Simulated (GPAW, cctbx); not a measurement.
## What do these deviations say about the bonding?

VRu, Pm-3m (no. 221), a = 3.0078 Å, b = 3.0078 Å, c = 3.0078 Å, α = 90.00°, β = 90.00°, γ = 90.00°.

| atom | mult. | x | y | z |
| --- | --- | --- | --- | --- |
| Ru1 | 1 | 1/2 | 1/2 | 1/2 |
| V1 | 1 | 0 | 0 | 0 |

The structure was built from the caesium chloride structure type, with a starting volume within about 10 % of a database entry's, and then relaxed; it need not be the stable form.

Absolute values of the static structure factors of the conventional cell from DFT (PBE, GPAW) against free spherical atoms, in electrons:

```
hkl  d (Å)  free atoms  crystal
010  3.008       18.91    18.77
011  2.127       48.96    48.62
111  1.737       16.12    16.09
020  1.504       41.56    41.37
021  1.345       14.65    14.69
121  1.228       36.93    36.99
022  1.063       33.73    33.80
122  1.003       13.06    13.14
030  1.003       13.06    13.04
031  0.951       31.38    31.30
```

**Question.** Which way does charge move, and which reflections show it best?

Project each element's phase sum on the total phase. |F| rises if density moves to atoms that scatter in phase and falls if it moves to atoms that scatter against it; the rule is for low angles, since changes of shape take over beyond. Where all elements are in phase the terms compete, and the compactness of the donor's and the acceptor's density matters too.

| hkl | Ru in phase | V in phase | change (e) | (%) |
| --- | --- | --- | --- | --- |
| 010 | +1.0 | -1.0 | -0.14 | -0.7 |
| 011 | +1.0 | +1.0 | -0.34 | -0.7 |
| 111 | +1.0 | -1.0 | -0.03 | -0.2 |
| 020 | +1.0 | +1.0 | -0.19 | -0.5 |
| 021 | +1.0 | -1.0 | +0.03 | +0.2 |
| 121 | +1.0 | +1.0 | +0.06 | +0.2 |
| 022 | +1.0 | +1.0 | +0.07 | +0.2 |
| 122 | +1.0 | -1.0 | +0.08 | +0.6 |

Low-angle reflections that set elements apart and change by more than 0.05 e: 010 (111 hardly moves and tells little). The sign fits a gain of density on V and a loss on Ru. The best witness is 010, -0.7 %, where V enters with -1.0. The real-space density agrees: Voronoi charges Ru +0.11, V -0.11 e. The shortest bond, Ru–V, has Δρ = +0.05 e/Å³ at its midpoint, with no localised bond charge. Limits: a ferromagnetic start is the only order tried, and the real ground state may be antiferromagnetic or insulating.

Run times and hardware (VRu), on shared hosts:

| program | run | level | atoms | k-mesh | cutoff | hardware | wall time |
| --- | --- | --- | --- | --- | --- | --- | --- |
| GPAW | relaxation | PBE, spin-polarised | 2 | 7×7×7 | 570 eV | 4 MPI ranks of Arm Neoverse V1 | 25 s |
| GPAW | SCF and density | PBE, spin-polarised | 2 | 8×8×8 | 450 eV | 4 MPI ranks of Arm Neoverse V1 | 14 s |
| cctbx | structure factors | – | – | – | – | 1 thread of Arm Neoverse V1 | 0.32 s |

Each time is that of one step. Some steps read the files of earlier runs, which need not all be listed here.

[Outputs are excerpts: Python notices, other lines and further rows are left out; steps that failed or that the build refused (PBEsol, TPSS) are not shown.]

[Logs are printed without paths, hosts, clocks, repeated set-up lines and the standing remarks that a program may print on its own settings, such as how far it seeks lower states.]
